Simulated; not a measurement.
# I(V) of Os(0001) + 3 layers Al(111) / 4.0 Å vacuum / Os(0001)

How does Os(0001) + 3 layers Al(111) / 4.0 Å vacuum / Os(0001) conduct as the bias rises, and where does the voltage fall?

Main program and level: unnamed code; plane-wave DFT, PBE, PAW files; density and current solved under bias between two reservoirs (Landauer), atoms on ideal sites; PAW set soft_1, in the first sound run; inputs show where later runs differ.

## 1. The starting structure

The cell holds 27 atoms: 24 Os and 3 Al. Cell: a = 2.734 Å, b = 2.734 Å, c = 73.000 Å, α = 90.0°, β = 90.0°, γ = 120.0°. It derives from Os and Al. Regions: left lead, 15 atoms (12 Os and 3 Al); right lead, 12 atoms (12 Os). Vacuum lies along c.

## 2. Current against voltage

The density is solved on a 8×8 mesh with one point along the slab's normal, since vacuum closes the cell; the transmission takes a finer 18×18 mesh, because tunnelling weighs small parts of the zone. The current is taken at 300 K, and the energy step of 0.036 eV resolves that Fermi function; the density is filled with the wider smearing of 0.1 eV, which the coarser mesh needs. The outer part of each lead acts as a reservoir. Both signs of the bias are run because the two electrodes differ.

Input file input.yaml:

```yaml
crystal:
  lattice:
    - [2.7341, 0.0, 0.0]
    - [-1.36705, 2.3678000565, 0.0]
    - [0.0, 0.0, 73.0003467289]
  atoms:
    - { symbol: Os, position: [0.3333333333, 0.6666666667, 0.0958899555] }
    - { symbol: Os, position: [0.6666666667, 0.3333333333, 0.1254768013] }
    - { symbol: Os, position: [0.3333333333, 0.6666666667, 0.1550636471] }
    - { symbol: Os, position: [0.6666666667, 0.3333333333, 0.1846504928] }
    - { symbol: Os, position: [0.3333333333, 0.6666666667, 0.2142373386] }
    - { symbol: Os, position: [0.6666666667, 0.3333333333, 0.2438241844] }
    - { symbol: Os, position: [0.3333333333, 0.6666666667, 0.2734110301] }
    - { symbol: Os, position: [0.6666666667, 0.3333333333, 0.3029978759] }
    - { symbol: Os, position: [0.3333333333, 0.6666666667, 0.3325847217] }
    - { symbol: Os, position: [0.6666666667, 0.3333333333, 0.3621715675] }
    - { symbol: Os, position: [0.3333333333, 0.6666666667, 0.3917584132] }
    - { symbol: Os, position: [0.6666666667, 0.3333333333, 0.421345259] }
    - { symbol: Al, position: [0.0, 0.0, 0.4536830417] }
    - { symbol: Al, position: [0.3333333333, 0.6666666667, 0.4887717612] }
    - { symbol: Al, position: [0.6666666667, 0.3333333333, 0.5238604807] }
    - { symbol: Os, position: [0.3333333333, 0.6666666667, 0.578654741] }
    - { symbol: Os, position: [0.6666666667, 0.3333333333, 0.6082415868] }
    - { symbol: Os, position: [0.3333333333, 0.6666666667, 0.6378284325] }
    - { symbol: Os, position: [0.6666666667, 0.3333333333, 0.6674152783] }
    - { symbol: Os, position: [0.3333333333, 0.6666666667, 0.6970021241] }
    - { symbol: Os, position: [0.6666666667, 0.3333333333, 0.7265889699] }
    - { symbol: Os, position: [0.3333333333, 0.6666666667, 0.7561758156] }
    - { symbol: Os, position: [0.6666666667, 0.3333333333, 0.7857626614] }
    - { symbol: Os, position: [0.3333333333, 0.6666666667, 0.8153495072] }
    - { symbol: Os, position: [0.6666666667, 0.3333333333, 0.8449363529] }
    - { symbol: Os, position: [0.3333333333, 0.6666666667, 0.8745231987] }
    - { symbol: Os, position: [0.6666666667, 0.3333333333, 0.9041100445] }
kpoints:
  mp_grid: { grid: [8, 8, 1] }
hamiltonian:
  xc: pbe
  pseudopotentials: { kind: paw, paw: { folder: soft_1 } }
scf:
  occupations: { method: fermi_dirac, width: 0.1 }
  max_iter: 80
output:
  current_voltage:
    leads: [[5, 7], [20, 22]]
    bias: [0.5, -0.5, 1.0, -1.0]
    kmesh: [18, 18]
    de: 0.036
    electrode_ends: [14, 15]
  write_potential: true
  write_density: true
  volumetric_format: npy
  elf: true
```

Started as:

```sh
dft run input.yaml --threads 4 --pin off --max-ram 15360MiB --backend cpu --events-out ev --progress --plain --runs-dir out
```

Numbers of over 12 decimals in the logs are rounded to 6 here.

Log:

```text
Engine: dft, aarch64-unknown-linux-gnu
Pseudopotentials: kind: paw
Pseudopotential: Os, paw, valence charge 16, recommended cutoff 420 eV (normal), soft_1/Os.paw
Pseudopotential: Al, paw, valence charge 3, recommended cutoff 420 eV (normal), soft_1/Al.paw
Functional definition: PBE
  parameter kappa = 0.804
  parameter beta = 0.066725
  exchange = pbe_x(kappa = kappa, mu = beta*pi^2/3)
  correlation = pbe_c(beta = beta)
Crystal: 27 atoms, lattice volume = 472.590 Å³
Basis set: ecut = 420 eV, 9285 PW (Γ)
Bands: 236, of which v1, the nominal top of the filled ones, is band 197 counted from 1 (196 counted from 0)
Symmetry: 6 space group operations
Space group: P3m1 (ITA 156), of the structure as read, at distance tolerance 7.8e-5 Å
k-points: 10 of 64 (time reversal used)
Non-local potential: Os, projectors of the file, l = 0: 3, l = 1: 2, l = 2: 2, l = 3: 1
Non-local potential: Al, projectors of the file, l = 0: 2, l = 1: 2, l = 2: 1
PAW form: soft (Blöchl's): semilocal exchange-correlation on the pseudo side does not see the compensation charge
PAW one-centre angular grid: Os, 590 points (default); XC on 64 Gauss nodes
PAW one-centre angular grid: Al, 110 points (default); XC on 64 Gauss nodes
Initial wavefunctions: pseudopotential atomic-orbital guess
Functional: x = pbe(κ = 0.804, μ = 0.219515), c = pbe(β = 0.066725)
SCF iter   1: F=—  HF=-274875.587140 eV  |F-HF|=—  |Δ(HF+E_count)|=         —  Δρ=5.21e-2  dr2=5.31e1  ethr=3.10e-3  ⟨swp⟩=7.2  Hψ=9267  notcnv=0  defer=2
preconditioner: auto → LDOS  [metal: Δε(μ)=0.036 eV  Ē_g=6.100 eV  σ=0.100 eV  W_gap=0.09  n_scr=60 (ndim 8)  ℏωp=24.2 eV  f_vac=0.153  D(μ)=13.74/eV (n_scr^D=52)  β→1.0]
SCF iter   2: F=—  HF=-274874.316898 eV  |F-HF|=—  |Δ(HF+E_count)|=    1.27e0  Δρ=3.95e-2  dr2=1.22e1  ethr=3.10e-3  ⟨swp⟩=3.0  Hψ=5368  notcnv=0  defer=16
SCF iter   3: F=—  HF=-274871.321629 eV  |F-HF|=—  |Δ(HF+E_count)|=    3.00e0  Δρ=8.32e-3  dr2=1.19e0  ethr=3.09e-3  ⟨swp⟩=3.0  Hψ=5078  notcnv=0  defer=16
SCF iter   4: F=—  HF=-274871.140183 eV  |F-HF|=—  |Δ(HF+E_count)|=   1.81e-1  Δρ=2.75e-3  dr2=9.26e-2  ethr=3.03e-4  ⟨swp⟩=2.8  Hψ=4704  notcnv=0  defer=19
SCF iter   5: F=—  HF=-274871.119407 eV  |F-HF|=—  |Δ(HF+E_count)|=   2.08e-2  Δρ=6.67e-4  dr2=9.24e-3  ethr=2.36e-5  ⟨swp⟩=2.9  Hψ=4035  notcnv=0  defer=19
SCF iter   6: F=—  HF=-274871.119742 eV  |F-HF|=—  |Δ(HF+E_count)|=   3.35e-4  Δρ=2.93e-4  dr2=1.80e-3  ethr=2.35e-6  ⟨swp⟩=2.2  Hψ=3782  notcnv=0  defer=19
SCF iter   7: F=—  HF=-274871.119876 eV  |F-HF|=—  |Δ(HF+E_count)|=   1.34e-4  Δρ=1.32e-4  dr2=4.46e-4  ethr=4.57e-7  ⟨swp⟩=2.2  Hψ=3405  notcnv=0  defer=19
SCF iter   8: F=—  HF=-274871.119826 eV  |F-HF|=—  |Δ(HF+E_count)|=   5.07e-5  Δρ=4.71e-5  dr2=7.27e-5  ethr=1.13e-7  ⟨swp⟩=2.6  Hψ=3831  notcnv=0  defer=19
SCF iter   9: F=—  HF=-274871.119639 eV  |F-HF|=—  |Δ(HF+E_count)|=   1.87e-4  Δρ=2.81e-5  dr2=1.52e-5  ethr=1.85e-8  ⟨swp⟩=2.8  Hψ=3682  notcnv=0  defer=19
SCF iter  10: F=—  HF=-274871.119638 eV  |F-HF|=—  |Δ(HF+E_count)|=   1.11e-6  Δρ=9.15e-6  dr2=1.77e-6  ethr=3.88e-9  ⟨swp⟩=2.9  Hψ=4289  notcnv=0  defer=19
SCF iter  11: F=—  HF=-274871.119638 eV  |F-HF|=—  |Δ(HF+E_count)|=   3.61e-9  Δρ=3.42e-6  dr2=1.95e-7  ethr=4.51e-10  ⟨swp⟩=2.3  Hψ=3463  notcnv=0  defer=19
SCF iter  12: F=-274871.119638 eV  HF=-274871.119638 eV  |F-HF|=2.27e-9  |Δ(HF+E_count)|=   2.16e-8  Δρ=1.58e-6  dr2=2.75e-8  ethr=2.54e-11  ⟨swp⟩=9.2  Hψ=6295  notcnv=0
SCF 1 converged in 12 iterations: F = -274871.119638 eV  dr2 = 2.75e-8
  greatest PAW one-centre occupation: 1.000 electrons in one spin orbital (limit 2), on the Os atom at site 9 (counted from 0), in its partial waves of l = 0
bias +0 V, iteration  1: dr2 2.29e-1 eV, mean Fermi level 18.3102 eV
bias +0 V, iteration  2: dr2 1.30e-2 eV, mean Fermi level 18.3119 eV
bias +0 V, iteration  3: dr2 1.19e-3 eV, mean Fermi level 18.3125 eV
bias +0 V, iteration  4: dr2 1.07e-4 eV, mean Fermi level 18.3127 eV
bias +0 V, iteration  5: dr2 6.54e-6 eV, mean Fermi level 18.3128 eV
bias +0 V, iteration  6: dr2 4.69e-7 eV, mean Fermi level 18.3128 eV
bias +0 V, iteration  7: dr2 5.35e-8 eV, mean Fermi level 18.3128 eV
bias +0.5 V, iteration  1: dr2 3.43e2 eV, mean Fermi level 18.3292 eV
bias +0.5 V, iteration  2: dr2 5.63e1 eV, mean Fermi level 18.3107 eV
bias +0.5 V, iteration  3: dr2 3.46e-1 eV, mean Fermi level 18.3004 eV
bias +0.5 V, iteration  4: dr2 1.52e-2 eV, mean Fermi level 18.2994 eV
bias +0.5 V, iteration  5: dr2 3.30e-3 eV, mean Fermi level 18.2991 eV
bias +0.5 V, iteration  6: dr2 3.96e-4 eV, mean Fermi level 18.2990 eV
bias +0.5 V, iteration  7: dr2 1.01e-4 eV, mean Fermi level 18.2990 eV
bias +0.5 V, iteration  8: dr2 5.82e-6 eV, mean Fermi level 18.2989 eV
bias +0.5 V, iteration  9: dr2 1.85e-7 eV, mean Fermi level 18.2989 eV
bias +0.5 V, iteration 10: dr2 1.74e-7 eV, mean Fermi level 18.2989 eV
bias +0.5 V, iteration 11: dr2 8.89e-9 eV, mean Fermi level 18.2989 eV
bias -0.5 V, iteration  1: dr2 3.27e-1 eV, mean Fermi level 18.3350 eV
bias -0.5 V, iteration  2: dr2 4.38e-2 eV, mean Fermi level 18.3337 eV
bias -0.5 V, iteration  3: dr2 1.74e-3 eV, mean Fermi level 18.3338 eV
bias -0.5 V, iteration  4: dr2 1.06e-4 eV, mean Fermi level 18.3338 eV
bias -0.5 V, iteration  5: dr2 1.26e-5 eV, mean Fermi level 18.3335 eV
bias -0.5 V, iteration  6: dr2 1.30e-6 eV, mean Fermi level 18.3336 eV
bias -0.5 V, iteration  7: dr2 1.64e-7 eV, mean Fermi level 18.3336 eV
bias -0.5 V, iteration  8: dr2 8.20e-9 eV, mean Fermi level 18.3336 eV
bias +1 V, iteration  1: dr2 3.31e0 eV, mean Fermi level 18.2914 eV
bias +1 V, iteration  2: dr2 3.66e-1 eV, mean Fermi level 18.2925 eV
bias +1 V, iteration  3: dr2 1.42e-1 eV, mean Fermi level 18.2943 eV
bias +1 V, iteration  4: dr2 1.30e-2 eV, mean Fermi level 18.2948 eV
bias +1 V, iteration  5: dr2 1.92e-3 eV, mean Fermi level 18.2953 eV
bias +1 V, iteration  6: dr2 5.74e-4 eV, mean Fermi level 18.2949 eV
bias +1 V, iteration  7: dr2 1.57e-4 eV, mean Fermi level 18.2947 eV
bias +1 V, iteration  8: dr2 3.62e-5 eV, mean Fermi level 18.2948 eV
bias +1 V, iteration  9: dr2 2.97e-6 eV, mean Fermi level 18.2949 eV
bias +1 V, iteration 10: dr2 8.23e-7 eV, mean Fermi level 18.2949 eV
bias +1 V, iteration 11: dr2 1.25e-7 eV, mean Fermi level 18.2949 eV
bias +1 V, iteration 12: dr2 2.29e-8 eV, mean Fermi level 18.2949 eV
bias -1 V, iteration  1: dr2 8.14e0 eV, mean Fermi level 18.3638 eV
bias -1 V, iteration  2: dr2 5.44e-1 eV, mean Fermi level 18.3601 eV
bias -1 V, iteration  3: dr2 1.23e-1 eV, mean Fermi level 18.3613 eV
bias -1 V, iteration  4: dr2 5.88e-3 eV, mean Fermi level 18.3617 eV
bias -1 V, iteration  5: dr2 9.41e-4 eV, mean Fermi level 18.3611 eV
bias -1 V, iteration  6: dr2 6.79e-4 eV, mean Fermi level 18.3599 eV
bias -1 V, iteration  7: dr2 4.06e-5 eV, mean Fermi level 18.3603 eV
bias -1 V, iteration  8: dr2 6.77e-6 eV, mean Fermi level 18.3606 eV
bias -1 V, iteration  9: dr2 6.81e-7 eV, mean Fermi level 18.3606 eV
bias -1 V, iteration 10: dr2 1.30e-7 eV, mean Fermi level 18.3605 eV
bias -1 V, iteration 11: dr2 1.34e-8 eV, mean Fermi level 18.3606 eV
transmission: 200 of 1998 steps passed
transmission: 400 of 1998 steps passed
[...]
transmission: 1998 of 1998 steps passed
WARN: The output density's exchange-correlation potential varies sharply where the density is thin. Do not read a vacuum level from v_tot or v_xc, or from such a field of the output density. On a cell that repeats whose density bears no net charge and no dipole along the vacuum's axis use v_es (v_loc + v_h of the components); under efield.dipole_correction with no amplitude use v_es + v_field, which holds any externa [...]
SCF converged after 12 iterations
Free energy (F): -274871.119638 eV
Harris-Foulkes:  -274871.119638 eV  (|F-HF|=2.27e-9)
Internal energy: -274870.581609 eV  (E = F + TS)
E sigma→0 (E₀):  -274870.850624 eV
Entropy (-TS):   -0.538028 eV (-19.927 meV/atom)
Fermi energy:    18.302953 eV
--- Per-component energies (eV) ---
  E_band       = -4348.292921
  E_kinetic    = 11869.690540
  E_local      = -552601.660822  (includes V_loc(G=0)·N_el)
  E_nonlocal   = 4738.988903
  E_hartree    = 271820.820905
  E_xc         = -5723.364688
  E_vxc        = -5993.709930  (∫ρ·V_xc dr)
  E_paw        = -218539.953746  (= ΣΔE_a)
  E_vpaw       = -6003.264706  (= ΣTr[D̂ρ^β])
  E_aug_tail   = 0.010542  (compensation charges beyond the density's cutoff)
  E_ewald      = 213564.886755
  E_smearing   = -0.538028  (= −TS)
  E_closure    = 0.000000  (closes the sum)
  Σ components = -274871.119638   (vs F -274871.119638, Δ=0.00e0)
--- Band table (eV; the first three rows and the last of 10) ---
  k-point 0: bands = [... 193 lower, 16.9241, 16.9241, 17.0604, 17.2252, 17.2252, 17.2421, 17.2421, 17.3807, ... 35 higher]
  k-point 1: bands = [... 193 lower, 16.6446, 16.7044, 16.7417, 16.7858, 16.9400, 16.9411, 17.0634, 17.0642, ... 35 higher]
  k-point 2: bands = [... 193 lower, 17.5152, 17.5275, 17.6105, 17.6270, 17.7860, 17.8162, 17.8660, 17.8780, ... 35 higher]
  k-point 9: bands = [... 193 lower, 19.0405, 19.2131, 19.2799, 19.2852, 19.5059, 19.6596, 19.6655, 19.6812, ... 35 higher]
--- Current–voltage curve ---
  leads      : [5, 7] from 7.00 to 30.76 and [20, 22] from 42.24 to 66.00 Å, reservoirs outside 22.12 and 50.88
  electrodes : end at 38.24 and 42.24 Å
  density    : 267 bands, filled at a thermal energy of 1.000e-1 eV; current at 300 K
  bias (V)   current (A)   every other point   every other energy   edges, levels   drop (V)   electrons moved   misfit (meV)   iterations
        +0      0.0000e0            0.0000e0             0.0000e0        0.0000e0     +0.000            0.00e0           66.4   7
      +0.5     8.5443e-6           8.3271e-6            8.5518e-6       1.0436e-8     +0.411           6.31e-3           73.3   11
      -0.5    -7.2454e-6          -7.5824e-6           -7.2500e-6       1.9498e-9     -0.406          -5.01e-3           82.6   8
        +1     1.4595e-5           1.5048e-5            1.4592e-5       8.5663e-8     +0.842           1.03e-2          114.0   12
        -1    -1.3872e-5          -1.3476e-5           -1.3901e-5       3.4143e-8     -0.795          -5.49e-3          145.0   11
  At 0 V the conductance is 1.7773e-5 S, 2.7454e14 S/m².
```

Wall time 18 min (4 threads of Arm Neoverse V1, shared host); peak memory 3.4 GiB.

In the SCF lines HF is the Harris–Foulkes energy and dr2 the Hartree energy of the density residual, in eV; the loop may stop once dr2 is under the threshold and the program's other checks hold. Hψ counts applications of the Hamiltonian.

This step gave:

```
free energy                               : -274871.1196 eV
energy at zero smearing                   : -274870.8506 eV
Fermi energy                              : 18.30 eV
conductance at 0 V                        : 2.75e14 S/m²
conductance at 0 V per cell               : 0.2294 G₀
current at 0.5 V                          : 8.54e-6 A
voltage drop at 0.5 V                     : 0.4114 V
current at -0.5 V                         : -7.25e-6 A
voltage drop at -0.5 V                    : -0.4055 V
current at 1 V                            : 1.46e-5 A
voltage drop at 1 V                       : 0.8424 V
current at -1 V                           : -1.39e-5 A
voltage drop at -1 V                      : -0.7946 V
cell area                                 : 6.474 Å²
I/V at the lowest positive bias, per cell : 0.2206 G₀
```

Cell area 6.474 Å². Current through one cell, I against bias:

```
bias (V)  current through one cell, I (μA)
  -1.000                             -13.9
  -0.500                             -7.25
   0.000                                 0
   0.500                              8.54
   1.000                              14.6
```

Curves for up to five of the biases; the window between the two Fermi levels is ±V/2. Transmission per spin, zone mean against energy, zero at the mean Fermi level; read off at these points:

```
energy (eV)    0 V  0.5 V  -0.5 V     1 V    -1 V
     -0.792      -      -       -  0.0665   0.115
     -0.684      -      -       -  0.0748   0.159
     -0.576      -      -       -  0.0977   0.141
     -0.468      -  0.150   0.170   0.132   0.142
     -0.324      -  0.167   0.243   0.150   0.206
     -0.216  0.196  0.171   0.201   0.156   0.208
     -0.180  0.222  0.195   0.188   0.156   0.214
     -0.108  0.205  0.219   0.182   0.183   0.190
     -0.036  0.240  0.262   0.194   0.209   0.157
      0.000  0.228  0.265   0.178   0.232   0.146
      0.108  0.226  0.217   0.166   0.309   0.188
      0.216  0.189  0.208   0.192   0.214   0.202
      0.252  0.207  0.203   0.195   0.197   0.138
      0.324      -  0.196   0.252   0.184   0.172
      0.468      -  0.186   0.172   0.178   0.134
      0.576      -      -       -   0.181   0.116
      0.684      -      -       -   0.157  0.0917
      0.792      -      -       -   0.197   0.125
```

Open channels of the leads at 0 V, zone mean against energy, zero at the Fermi level:

```
energy (eV)  channels left  channels right
     -0.288           1.23            1.23
     -0.252           1.23            1.23
     -0.216           1.23            1.23
     -0.180           1.23            1.23
     -0.144           1.23            1.23
     -0.108           1.21            1.21
     -0.072           1.21            1.19
     -0.036           1.28            1.28
      0.000           1.19            1.19
      0.036           1.23            1.23
      0.072           1.23            1.23
      0.108           1.26            1.23
      0.144           1.21            1.21
      0.180           1.21            1.21
      0.216           1.21            1.21
      0.252           1.21            1.21
      0.288           1.21            1.21
```

Hartree potential energy less that at 0 V, planar mean against z:

```
z (Å)  0.5 V (eV)  -0.5 V (eV)  1 V (eV)  -1 V (eV)
    0     -0.0150       0.0194   -0.0200     0.0460
    5       0.218       -0.211     0.447     -0.417
   10       0.234       -0.227     0.478     -0.450
   15       0.215       -0.209     0.444     -0.420
   20       0.199       -0.199     0.416     -0.400
   25       0.183       -0.189     0.381     -0.371
   30       0.171       -0.173     0.321     -0.322
   35       0.168       -0.160     0.280     -0.281
   40     -0.0176       0.0486   -0.0529     0.0187
   45      -0.209        0.197    -0.392      0.321
   50      -0.224        0.211    -0.452      0.404
   55      -0.235        0.233    -0.473      0.479
   60      -0.255        0.262    -0.504      0.533
   65      -0.265        0.272    -0.520      0.550
   70      -0.159        0.165    -0.308      0.336
```

ELF in the ca plane at fractional y = 0.333, with atoms of Os and Al within 0.2 Å of it. It is the smooth field of the valence electrons, not physical close to the nuclei.

Values, 5 rows by 16 columns, each cell a mean:
```
0.29 0.34 0.54 0.37 0.31 0.33 0.47 0.44 0.49 0.59 0.33 0.58 0.62 0.46 0.28 0.48
0.33 0.35 0.54 0.40 0.33 0.31 0.50 0.50 0.50 0.57 0.23 0.53 0.62 0.42 0.22 0.43
0.30 0.34 0.53 0.37 0.31 0.33 0.47 0.44 0.49 0.60 0.34 0.57 0.61 0.46 0.30 0.48
0.38 0.30 0.33 0.32 0.36 0.31 0.33 0.33 0.43 0.53 0.54 0.55 0.52 0.46 0.70 0.46
0.37 0.30 0.33 0.32 0.35 0.31 0.33 0.33 0.43 0.52 0.54 0.56 0.52 0.46 0.71 0.46
```
Columns run along c (16.0 Å, from fractional 0.33 to 0.55 of the cell), rows up along a (2.7 Å). Atoms in or near the plane, at fractional coordinates: Os at (0.36, 0.67), Os at (0.42, 0.67), Al at (0.52, 0.67).

Valence density in the ca plane at fractional y = 0.333, with atoms of Os and Al within 0.2 Å of it. It is the smooth field of the valence electrons, not physical close to the nuclei.

Ten steps, logarithmic in the rise over the least value, from '0' (0.1 e/Å³) to '9' (8.2 e/Å³), each cell a mean:
```
44434688743344334688642222211112222112211110
33335799863333335899853222211112222111100110
33335899963333335899963222211112222111000110
33334799853333335799853222211112222111101110
44433577643444434577632222221112222112222110
66533344433466533344332222221122222111222110
66543333333566533333322222222122222111222100
55533445433455433445432222221122222111222110
```
Columns run along c (16.0 Å, from fractional 0.33 to 0.55 of the cell), rows up along a (2.7 Å). Atoms in or near the plane, at fractional coordinates: Os at (0.36, 0.67), Os at (0.42, 0.67), Al at (0.52, 0.67).

Electrostatic potential energy in the ca plane at fractional y = 0.333, with atoms of Os and Al within 0.2 Å of it. With pseudopotentials it is smooth inside the atoms' cores, unlike the true potential.

Values in eV, 5 rows by 16 columns, each cell a mean:
```
 13   9 -36   0  13  15 -24 -18  17  15  19  16  17  12   6  14
 18   3 -51 -11  18  15 -40 -33  18  18  20  18  19   9  17  11
 11  10 -35   1  12  14 -22 -16  17  15  19  15  17  12   6  14
 -8  14   8  15  -5   8  11  13  14   6  17   8  11  18  13  19
 -7  14   9  15  -4   8  12  13  14   6  17   8  11  18  13  19
```
Columns run along c (16.0 Å, from fractional 0.33 to 0.55 of the cell; values clipped at the 3rd and 97th percentile), rows up along a (2.7 Å). Atoms in or near the plane, at fractional coordinates: Os at (0.36, 0.67), Os at (0.42, 0.67), Al at (0.52, 0.67).

The biased cycles converged, and the potential of a lead differs from one period to the next by at most 145 meV, more than the few hundredths of an eV wanted.

By hand: at 1 V the transmission averages 0.191 per spin between −V/2 and V/2, so I ≈ G0 T V = 7.748×10⁻⁵ S × 0.191 × 1 V = 1.5e-5 A, against 1.5e-5 A from the program's sum.

## 3. Slope of the curve

This step: plane-wave DFT, PBE, PAW files; density and current solved under bias between two reservoirs (Landauer), differences of the sweep; PAW set soft_1.

Table of dI/dV by differences by bias:

```
bias (V)  dI/dV by differences (G0 a cell)
  -0.750                             0.171
  -0.250                             0.187
   0.250                             0.221
   0.750                             0.156
```

Rectification, by row:

```
|V| (V)  I(+V) / |I(-V)|
    0.5            1.179
      1            1.052
```

[end of part 1 of 2]

[Logs are printed without paths, hosts, clocks, repeated set-up lines and the standing remarks that a program may print on its own settings, such as how far it seeks lower states.]

[Hosts, paths, dates, database ids (printed as entryN), source tags and the programs' standing remarks are cut or masked in the printed files.]
